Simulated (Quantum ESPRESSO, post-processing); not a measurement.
# 1T-BiTeI, 1 layer: a series in biaxial strain, part 7 of 7

Aim: how the results for 1T-BiTeI, 1 layer change with biaxial strain.

Quantum ESPRESSO 7.5; plane-wave DFT, PBE, GBRV ultrasoft pseudopotentials.

So far. Step 9 (Relaxing the ions, 3 %): The relaxation lowers the energy by 6 meV an atom.

## 11. Relaxation with pw.x, 4 %

m8.relax.in

```
&control
  prefix = 'm8.relax'
  outdir = './out'
  pseudo_dir = './pseudo'
  nstep = 40
  forc_conv_thr = 0.0003
  calculation = 'relax'
  tstress = .true.
/
&system
  ibrav = 0
  nat = 3
  ntyp = 3
  ecutwfc = 50
  ecutrho = 250
  occupations = 'smearing'
  smearing = 'fd'
  degauss = 0.002
/
&electrons
  conv_thr = 1e-09
  mixing_beta = 0.4
  electron_maxstep = 120
  mixing_mode = 'plain'
/
&ions
/
ATOMIC_SPECIES
  I   126.9045  i_pbe_v1.uspp.F.UPF
  Bi  208.9804  bi_pbe_v1.uspp.F.UPF
  Te  127.6000  te_pbe_v1.uspp.F.UPF
CELL_PARAMETERS angstrom
  4.59741819368000 0.00000000000000 0.00000000000000
  -2.29870909736000 3.98148094760000 0.00000000000000
  0.00000000000000 0.00000000000000 18.22564813900000
ATOMIC_POSITIONS crystal
  I   0.666666666700 0.333333333300 0.394419875900
  Bi  0.000000000000 0.000000000000 0.507959079600
  Te  0.333333333300 0.666666666700 0.601584607600
K_POINTS automatic
  12 12 1 0 0 0
```

The run is started by

```sh
$ OMP_NUM_THREADS=1 mpirun -n 4 pw.x -nk 4 -in m8.relax.in > m8.relax.out
```

What it wrote:

```text
[banner, memory and clock lines left out]
Program PWSCF v.7.5 starts
[...]
Message from routine setup:
[...]
number of electrons       =        28.00
     number of Kohn-Sham states=           18
     kinetic-energy cutoff     =      50.0000  Ry
     charge density cutoff     =     250.0000  Ry
[...]
number of k points=    19  Fermi-Dirac smearing, width (Ry)=  0.0020
[...]
Dense  grid:   150221 G-vectors     FFT dimensions: (  45,  45, 180)
[...]
negative rho (up, down):  4.243E-02 0.000E+00
     Starting wfcs are   17 randomized atomic wfcs +    1 random wfcs
[...]
negative rho (up, down):  4.038E-02 0.000E+00
[...]
estimated scf accuracy    <       0.39169675 Ry
[...]
negative rho (up, down):  4.063E-02 0.000E+00
[...]
estimated scf accuracy    <       0.67316519 Ry
[...]
negative rho (up, down):  4.062E-02 0.000E+00
[...]
estimated scf accuracy    <       0.12431440 Ry
[...]
negative rho (up, down):  4.059E-02 0.000E+00
[...]
estimated scf accuracy    <       0.01117361 Ry
[...]
negative rho (up, down):  4.079E-02 0.000E+00
[...]
estimated scf accuracy    <       0.00101445 Ry
[...]
negative rho (up, down):  4.079E-02 0.000E+00
[...]
estimated scf accuracy    <       0.00082475 Ry
[...]
negative rho (up, down):  4.083E-02 0.000E+00
[...]
estimated scf accuracy    <       0.00011118 Ry
[...]
negative rho (up, down):  4.082E-02 0.000E+00
[...]
estimated scf accuracy    <       0.00005282 Ry
[...]
negative rho (up, down):  4.082E-02 0.000E+00
[...]
estimated scf accuracy    <       0.00000909 Ry
[...]
negative rho (up, down):  4.082E-02 0.000E+00
[...]
estimated scf accuracy    <       0.00000203 Ry
[...]
negative rho (up, down):  4.082E-02 0.000E+00
[...]
estimated scf accuracy    <       0.00000005 Ry
[...]
negative rho (up, down):  4.082E-02 0.000E+00
[...]
estimated scf accuracy    <       0.00000003 Ry
[...]
negative rho (up, down):  4.082E-02 0.000E+00
[...]
estimated scf accuracy    <          4.5E-09 Ry
[...]
negative rho (up, down):  4.082E-02 0.000E+00
[...]
estimated scf accuracy    <          2.3E-09 Ry
[...]
negative rho (up, down):  4.082E-02 0.000E+00
[...]
the Fermi energy is    -1.4174 ev
!    total energy              =    -277.49952563 Ry
     estimated scf accuracy    <          1.3E-10 Ry
     smearing contrib. (-TS)   =      -0.00000000 Ry
     internal energy E=F+TS    =    -277.49952563 Ry
[...]
one-electron contribution =    -531.43139570 Ry
     hartree contribution      =     271.48947035 Ry
     xc contribution           =    -127.27492903 Ry
     ewald contribution        =     109.71732875 Ry
     convergence has been achieved in  15 iterations
     negative rho (up, down):  4.082E-02 0.000E+00
[...]
Total force =     0.021731     Total SCF correction =     0.000032
[...]
negative rho (up, down):  4.082E-02 0.000E+00
[...]
negative rho (up, down):  4.090E-02 0.000E+00
[...]
negative rho (up, down):  4.089E-02 0.000E+00
[...]
estimated scf accuracy    <       0.00002008 Ry
[...]
negative rho (up, down):  4.089E-02 0.000E+00
[...]
estimated scf accuracy    <       0.00009489 Ry
[...]
negative rho (up, down):  4.089E-02 0.000E+00
[...]
estimated scf accuracy    <       0.00000059 Ry
[...]
negative rho (up, down):  4.089E-02 0.000E+00
[...]
estimated scf accuracy    <       0.00000016 Ry
[...]
negative rho (up, down):  4.089E-02 0.000E+00
[...]
estimated scf accuracy    <       0.00000001 Ry
[...]
negative rho (up, down):  4.089E-02 0.000E+00
[...]
estimated scf accuracy    <          2.4E-09 Ry
[...]
negative rho (up, down):  4.089E-02 0.000E+00
[...]
the Fermi energy is    -1.4238 ev
!    total energy              =    -277.49996857 Ry
     estimated scf accuracy    <          1.7E-10 Ry
     smearing contrib. (-TS)   =      -0.00000000 Ry
     internal energy E=F+TS    =    -277.49996857 Ry
[...]
one-electron contribution =    -532.35723398 Ry
     hartree contribution      =     271.95177433 Ry
     xc contribution           =    -127.27986227 Ry
     ewald contribution        =     110.18535335 Ry
     convergence has been achieved in   7 iterations
     negative rho (up, down):  4.089E-02 0.000E+00
[...]
Total force =     0.019098     Total SCF correction =     0.000026
[...]
negative rho (up, down):  4.089E-02 0.000E+00
[...]
WARNING: bfgs curvature condition failed, Theta= 0.913
[...]
negative rho (up, down):  4.092E-02 0.000E+00
[...]
negative rho (up, down):  4.092E-02 0.000E+00
[...]
estimated scf accuracy    <       0.00002167 Ry
[...]
negative rho (up, down):  4.092E-02 0.000E+00
[...]
estimated scf accuracy    <       0.00009608 Ry
[...]
negative rho (up, down):  4.091E-02 0.000E+00
[...]
estimated scf accuracy    <       0.00000080 Ry
[...]
negative rho (up, down):  4.091E-02 0.000E+00
[...]
estimated scf accuracy    <       0.00000023 Ry
[...]
negative rho (up, down):  4.091E-02 0.000E+00
[...]
estimated scf accuracy    <       0.00000002 Ry
[...]
negative rho (up, down):  4.091E-02 0.000E+00
[...]
estimated scf accuracy    <          2.8E-09 Ry
[...]
negative rho (up, down):  4.091E-02 0.000E+00
[...]
estimated scf accuracy    <          2.0E-10 Ry
[...]
negative rho (up, down):  4.091E-02 0.000E+00
[...]
the Fermi energy is    -1.5410 ev
!    total energy              =    -277.50039689 Ry
     estimated scf accuracy    <          2.3E-11 Ry
     smearing contrib. (-TS)   =      -0.00000000 Ry
     internal energy E=F+TS    =    -277.50039689 Ry
[...]
one-electron contribution =    -533.42221304 Ry
     hartree contribution      =     272.48391611 Ry
     xc contribution           =    -127.28541810 Ry
     ewald contribution        =     110.72331814 Ry
     convergence has been achieved in   8 iterations
     negative rho (up, down):  4.091E-02 0.000E+00
[...]
Total force =     0.016388     Total SCF correction =     0.000005
[...]
negative rho (up, down):  4.091E-02 0.000E+00
[...]
negative rho (up, down):  4.090E-02 0.000E+00
[...]
negative rho (up, down):  4.089E-02 0.000E+00
[...]
estimated scf accuracy    <       0.00004156 Ry
[...]
negative rho (up, down):  4.089E-02 0.000E+00
[...]
estimated scf accuracy    <       0.00016748 Ry
[...]
negative rho (up, down):  4.089E-02 0.000E+00
[...]
estimated scf accuracy    <       0.00000137 Ry
[...]
negative rho (up, down):  4.081E-02 0.000E+00
[...]
estimated scf accuracy    <       0.00000009 Ry
[...]
negative rho (up, down):  4.081E-02 0.000E+00
[...]
estimated scf accuracy    <       0.00000001 Ry
[...]
negative rho (up, down):  4.081E-02 0.000E+00
[...]
estimated scf accuracy    <          9.2E-10 Ry
[...]
negative rho (up, down):  4.081E-02 0.000E+00
[...]
estimated scf accuracy    <          9.6E-11 Ry
[...]
negative rho (up, down):  4.081E-02 0.000E+00
[...]
the Fermi energy is    -1.5827 ev
!    total energy              =    -277.50148032 Ry
     estimated scf accuracy    <          7.0E-12 Ry
     smearing contrib. (-TS)   =      -0.00000000 Ry
     internal energy E=F+TS    =    -277.50148032 Ry
[...]
one-electron contribution =    -537.74302507 Ry
     hartree contribution      =     274.64491841 Ry
     xc contribution           =    -127.30718859 Ry
     ewald contribution        =     112.90381493 Ry
     convergence has been achieved in   9 iterations
     negative rho (up, down):  4.081E-02 0.000E+00
[...]
Total force =     0.008315     Total SCF correction =     0.000006
[...]
negative rho (up, down):  4.081E-02 0.000E+00
[...]
negative rho (up, down):  4.079E-02 0.000E+00
[...]
negative rho (up, down):  4.079E-02 0.000E+00
[...]
estimated scf accuracy    <       0.00010338 Ry
[...]
negative rho (up, down):  4.079E-02 0.000E+00
[...]
estimated scf accuracy    <       0.00028655 Ry
[...]
negative rho (up, down):  4.079E-02 0.000E+00
[...]
estimated scf accuracy    <       0.00001111 Ry
[...]
negative rho (up, down):  4.079E-02 0.000E+00
[...]
estimated scf accuracy    <       0.00000216 Ry
[...]
negative rho (up, down):  4.079E-02 0.000E+00
[...]
estimated scf accuracy    <       0.00000015 Ry
[...]
negative rho (up, down):  4.079E-02 0.000E+00
[...]
estimated scf accuracy    <       0.00000002 Ry
[...]
negative rho (up, down):  4.079E-02 0.000E+00
[...]
estimated scf accuracy    <          1.1E-09 Ry
[...]
negative rho (up, down):  4.079E-02 0.000E+00
[...]
estimated scf accuracy    <          1.6E-10 Ry
[...]
negative rho (up, down):  4.079E-02 0.000E+00
[...]
the Fermi energy is    -1.6094 ev
!    total energy              =    -277.50176126 Ry
     estimated scf accuracy    <          2.2E-11 Ry
     smearing contrib. (-TS)   =      -0.00000000 Ry
     internal energy E=F+TS    =    -277.50176126 Ry
[...]
one-electron contribution =    -541.13952632 Ry
     hartree contribution      =     276.34523048 Ry
     xc contribution           =    -127.32372189 Ry
     ewald contribution        =     114.61625647 Ry
     convergence has been achieved in   9 iterations
     negative rho (up, down):  4.079E-02 0.000E+00
[...]
Total force =     0.006869     Total SCF correction =     0.000007
[...]
negative rho (up, down):  4.079E-02 0.000E+00
[...]
negative rho (up, down):  4.087E-02 0.000E+00
[...]
negative rho (up, down):  4.087E-02 0.000E+00
[...]
estimated scf accuracy    <       0.00000297 Ry
[...]
negative rho (up, down):  4.088E-02 0.000E+00
[...]
estimated scf accuracy    <       0.00000723 Ry
[...]
negative rho (up, down):  4.088E-02 0.000E+00
[...]
estimated scf accuracy    <       0.00000046 Ry
[...]
negative rho (up, down):  4.088E-02 0.000E+00
[...]
estimated scf accuracy    <       0.00000004 Ry
[...]
negative rho (up, down):  4.088E-02 0.000E+00
[...]
estimated scf accuracy    <          4.0E-09 Ry
[...]
negative rho (up, down):  4.088E-02 0.000E+00
[...]
estimated scf accuracy    <          4.4E-10 Ry
[...]
negative rho (up, down):  4.088E-02 0.000E+00
[...]
estimated scf accuracy    <          1.4E-10 Ry
[...]
negative rho (up, down):  4.088E-02 0.000E+00
[...]
the Fermi energy is    -1.6100 ev
!    total energy              =    -277.50180453 Ry
     estimated scf accuracy    <          2.2E-11 Ry
     smearing contrib. (-TS)   =      -0.00000000 Ry
     internal energy E=F+TS    =    -277.50180453 Ry
[...]
one-electron contribution =    -541.62390691 Ry
     hartree contribution      =     276.58895335 Ry
     xc contribution           =    -127.32555820 Ry
     ewald contribution        =     114.85870724 Ry
     convergence has been achieved in   8 iterations
     negative rho (up, down):  4.088E-02 0.000E+00
[...]
Total force =     0.005790     Total SCF correction =     0.000010
[...]
negative rho (up, down):  4.088E-02 0.000E+00
[...]
negative rho (up, down):  4.095E-02 0.000E+00
[...]
negative rho (up, down):  4.097E-02 0.000E+00
[...]
estimated scf accuracy    <       0.00001233 Ry
[...]
negative rho (up, down):  4.097E-02 0.000E+00
[...]
estimated scf accuracy    <       0.00004907 Ry
[...]
negative rho (up, down):  4.097E-02 0.000E+00
[...]
estimated scf accuracy    <       0.00000037 Ry
[...]
negative rho (up, down):  4.098E-02 0.000E+00
[...]
estimated scf accuracy    <       0.00000006 Ry
[...]
negative rho (up, down):  4.098E-02 0.000E+00
[...]
estimated scf accuracy    <          4.4E-09 Ry
[...]
negative rho (up, down):  4.098E-02 0.000E+00
[...]
estimated scf accuracy    <          3.9E-10 Ry
[...]
negative rho (up, down):  4.098E-02 0.000E+00
[...]
estimated scf accuracy    <          2.4E-11 Ry
[...]
negative rho (up, down):  4.098E-02 0.000E+00
[...]
the Fermi energy is    -1.6076 ev
!    total energy              =    -277.50185840 Ry
     estimated scf accuracy    <          2.6E-12 Ry
     smearing contrib. (-TS)   =      -0.00000000 Ry
     internal energy E=F+TS    =    -277.50185840 Ry
[...]
one-electron contribution =    -542.05557586 Ry
     hartree contribution      =     276.80745235 Ry
     xc contribution           =    -127.32670839 Ry
     ewald contribution        =     115.07297349 Ry
     convergence has been achieved in   8 iterations
     negative rho (up, down):  4.098E-02 0.000E+00
[...]
Total force =     0.003498     Total SCF correction =     0.000002
[...]
negative rho (up, down):  4.098E-02 0.000E+00
[...]
negative rho (up, down):  4.089E-02 0.000E+00
[...]
negative rho (up, down):  4.091E-02 0.000E+00
[...]
estimated scf accuracy    <       0.00002863 Ry
[...]
negative rho (up, down):  4.091E-02 0.000E+00
[...]
estimated scf accuracy    <       0.00012237 Ry
[...]
negative rho (up, down):  4.092E-02 0.000E+00
[...]
estimated scf accuracy    <       0.00000053 Ry
[...]
negative rho (up, down):  4.093E-02 0.000E+00
[...]
estimated scf accuracy    <       0.00000010 Ry
[...]
negative rho (up, down):  4.093E-02 0.000E+00
[...]
estimated scf accuracy    <       0.00000001 Ry
[...]
negative rho (up, down):  4.093E-02 0.000E+00
[...]
estimated scf accuracy    <          1.0E-09 Ry
[...]
negative rho (up, down):  4.093E-02 0.000E+00
[...]
estimated scf accuracy    <          8.5E-11 Ry
[...]
negative rho (up, down):  4.093E-02 0.000E+00
[...]
estimated scf accuracy    <          1.1E-11 Ry
[...]
negative rho (up, down):  4.093E-02 0.000E+00
[...]
the Fermi energy is    -1.6030 ev
!    total energy              =    -277.50188719 Ry
     estimated scf accuracy    <          1.7E-12 Ry
     smearing contrib. (-TS)   =      -0.00000000 Ry
     internal energy E=F+TS    =    -277.50188719 Ry
[...]
one-electron contribution =    -542.46772406 Ry
     hartree contribution      =     277.01710683 Ry
     xc contribution           =    -127.32738020 Ry
     ewald contribution        =     115.27611024 Ry
     convergence has been achieved in   9 iterations
     negative rho (up, down):  4.093E-02 0.000E+00
[...]
Total force =     0.000118     Total SCF correction =     0.000004
[...]
negative rho (up, down):  4.093E-02 0.000E+00
[...]
```

It took 4.9 min on 4 MPI ranks of Arm Neoverse V1, shared host; peak memory 1 GiB; 19 min of CPU time.

Step by step:

| step | energy less that of the first step (eV) | largest force (eV/Å) |
| --- | --- | --- |
| 1 | 0.0000 | 0.4505 |
| 2 | -0.0060 | 0.3899 |
| 3 | -0.0119 | 0.3252 |
| 4 | -0.0191 | 0.2315 |
| 5 | -0.0266 | 0.1742 |
| 6 | -0.0304 | 0.1429 |
| 7 | -0.0310 | 0.1214 |
| 8 | -0.0317 | 0.0734 |
| 9 | -0.0321 | 0.0025 |

The atoms that moved most (Å):

```csv
atom,dx,dy,dz,length
Te3,0.000,0.000,-0.086,0.086
I1,0.000,0.000,0.086,0.086
```

Final coordinates:

```
CELL_PARAMETERS angstrom
4.59742 0.00000 0.00000
-2.29871 3.98148 0.00000
0.00000 0.00000 18.22565
ATOMIC_POSITIONS crystal
I 0.66667 0.33333 0.39912
Bi 0.00000 0.00000 0.50800
Te 0.33333 0.66667 0.59684
```

The relaxation lowers the energy by 11 meV an atom.

Read from the output:

| Quantity | Value |
| --- | --- |
| free energy | -3775.6055 eV |
| Fermi energy | -1.603 eV |

## 12. Ground state, 4 %

m8.scf.in

```
&control
  prefix = 'm8.scf'
  outdir = './out'
  pseudo_dir = './pseudo'
  calculation = 'scf'
  tprnfor = .true.
  tefield = .true.
  dipfield = .true.
/
&system
  ibrav = 0
  nat = 3
  ntyp = 3
  ecutwfc = 40
  ecutrho = 200
  occupations = 'smearing'
  smearing = 'fd'
  degauss = 0.002
  edir = 3
  emaxpos = 0.97
  eopreg = 0.04
  eamp = 0.0
  nbnd = 18
/
&electrons
  conv_thr = 1e-09
  mixing_beta = 0.4
  electron_maxstep = 120
  mixing_mode = 'plain'
/
ATOMIC_SPECIES
  I   126.9045  i_pbe_v1.uspp.F.UPF
  Bi  208.9804  bi_pbe_v1.uspp.F.UPF
  Te  127.6000  te_pbe_v1.uspp.F.UPF
CELL_PARAMETERS angstrom
  4.59741819368000 0.00000000000000 0.00000000000000
  -2.29870909736000 3.98148094760000 0.00000000000000
  0.00000000000000 0.00000000000000 18.22564813900000
ATOMIC_POSITIONS crystal
  I   0.666666666700 0.333333333300 0.399124009200
  Bi  0.000000000000 0.000000000000 0.507996849300
  Te  0.333333333300 0.666666666700 0.596842704600
K_POINTS automatic
  12 12 1 0 0 0
```

The run is started by

```sh
$ OMP_NUM_THREADS=1 mpirun -n 4 pw.x -nk 4 -in m8.scf.in > m8.scf.out
```

What it wrote:

```text
[banner, memory and clock lines left out]
Program PWSCF v.7.5 starts
[...]
number of electrons       =        28.00
     number of Kohn-Sham states=           18
     kinetic-energy cutoff     =      40.0000  Ry
     charge density cutoff     =     200.0000  Ry
[...]
number of k points=    74  Fermi-Dirac smearing, width (Ry)=  0.0020
[...]
Dense  grid:   107573 G-vectors     FFT dimensions: (  40,  40, 160)
[...]
negative rho (up, down):  4.827E-02 0.000E+00
[...]
Starting wfcs are   17 randomized atomic wfcs +    1 random wfcs
[...]
negative rho (up, down):  4.591E-02 0.000E+00
[...]
estimated scf accuracy    <       0.48921761 Ry
[...]
negative rho (up, down):  4.630E-02 0.000E+00
[...]
estimated scf accuracy    <       2.17919093 Ry
[...]
negative rho (up, down):  4.628E-02 0.000E+00
[...]
estimated scf accuracy    <       0.14572346 Ry
[...]
negative rho (up, down):  4.625E-02 0.000E+00
[...]
estimated scf accuracy    <       0.01145129 Ry
[...]
negative rho (up, down):  4.650E-02 0.000E+00
[...]
estimated scf accuracy    <       0.00109599 Ry
[...]
negative rho (up, down):  4.651E-02 0.000E+00
[...]
estimated scf accuracy    <       0.00069403 Ry
[...]
negative rho (up, down):  4.653E-02 0.000E+00
[...]
estimated scf accuracy    <       0.00003407 Ry
[...]
negative rho (up, down):  4.652E-02 0.000E+00
[...]
estimated scf accuracy    <       0.00000332 Ry
[...]
negative rho (up, down):  4.651E-02 0.000E+00
[...]
estimated scf accuracy    <       0.00000080 Ry
[...]
negative rho (up, down):  4.651E-02 0.000E+00
[...]
estimated scf accuracy    <       0.00000025 Ry
[...]
negative rho (up, down):  4.651E-02 0.000E+00
[...]
estimated scf accuracy    <       0.00000001 Ry
[...]
negative rho (up, down):  4.651E-02 0.000E+00
[...]
Total length         33.0638 bohr
[...]
estimated scf accuracy    <          2.0E-09 Ry
[...]
negative rho (up, down):  4.651E-02 0.000E+00
[...]
Computed dipole along edir(3) :
        Dipole                0.0599 Ry au,          0.1523 Debye
        Dipole field          0.0003 Ry au,
        Potential amp.       -0.0221 Ry
        Total length         33.0638 bohr
[...]
the Fermi energy is    -1.6107 ev
!    total energy              =    -277.50049222 Ry
     estimated scf accuracy    <          1.2E-10 Ry
     smearing contrib. (-TS)   =      -0.00000000 Ry
     internal energy E=F+TS    =    -277.50049222 Ry
[...]
one-electron contribution =    -542.46524379 Ry
     hartree contribution      =     277.01530610 Ry
     xc contribution           =    -127.32668479 Ry
     ewald contribution        =     115.27611021 Ry
     electric field correction =       0.00002005 Ry
     convergence has been achieved in  13 iterations
     negative rho (up, down):  4.651E-02 0.000E+00
[...]
Total force =     0.000359     Total SCF correction =     0.000046
[...]
```

It took 86 s on 4 MPI ranks; peak memory 0.88 GiB.

Numbers from this step:

```
free energy                          : -3775.5865 eV
Fermi energy                         : -1.611 eV
dipole along the normal              : 0.03171 e·Å
valence top, on the run's zero       : -2.235 eV
conduction bottom, on the run's zero : -0.9658 eV
gap by band count                    : 1.269 eV
```

## 13. The series side by side

The series in one table, energies over the lowest:

```csv
biaxial strain,energy (eV),gap along the path (eV),upper vacuum level over the valence top of the mesh (eV),lower vacuum level over that top (eV)
-4 %,0.0631,1.812,5.372,5.834
-3 %,0.0347,1.736,5.446,5.888
-2 %,0.0151,1.664,5.52,5.939
-1 %,0.0037,1.596,5.59,5.989
0 %,0.0000,1.528,5.656,6.038
1 %,0.0035,1.463,5.719,6.083
2 %,0.0139,1.399,5.777,6.123
3 %,0.0308,1.334,5.829,6.159
4 %,0.0538,1.267,5.875,6.189
```

## 14. The arithmetic

A parabola through the energies within ±2 % has E = 36.28 eV × ε² -0.027 eV × ε; for the curvature, over A = 16.924 Å² this is 36.28 × 1/16.924 × 16.02 = 34 N/m.

## 15. Outcome

| Property | Result |
| --- | --- |
| C11 + C12 | 34 N/m |
| gap along the path, at -4 % and at 4 % | 1.81, 1.27 eV |
| upper vacuum level over the valence top of the mesh, at -4 % and at 4 % | 5.37, 5.88 eV |
| lower vacuum level over that top, at -4 % and at 4 % | 5.83, 6.19 eV |

**Reading.** The series holds 9 members; C11 + C12: 34 N/m (PBE, GBRV ultrasoft). The energy is lowest near zero strain. From -4 % to 4 % the gap along the path falls from 1.81 to 1.27 eV. From -4 % to 4 % the upper vacuum level over the valence top of the mesh rises from 5.37 to 5.88 eV. From -4 % to 4 % the lower vacuum level over that top rises from 5.83 to 6.19 eV. Semilocal gaps are too small; the 1×1 cell can't ripple over many cells under compression as a free sheet would. No spin-orbit coupling.

[Logs are printed without paths, hosts, clocks, repeated set-up lines and the standing remarks that a program may print on its own settings, such as how far it seeks lower states.]

[Hosts, paths, dates, database ids (printed as entryN), source tags and the programs' standing remarks are cut or masked in the printed files.]

[Maps of the electrostatic potential energy from the unnamed code leave out the sawtooth potential of an applied field or a dipole correction, so their vacuum need not be flat; planar profiles and work functions include it.]
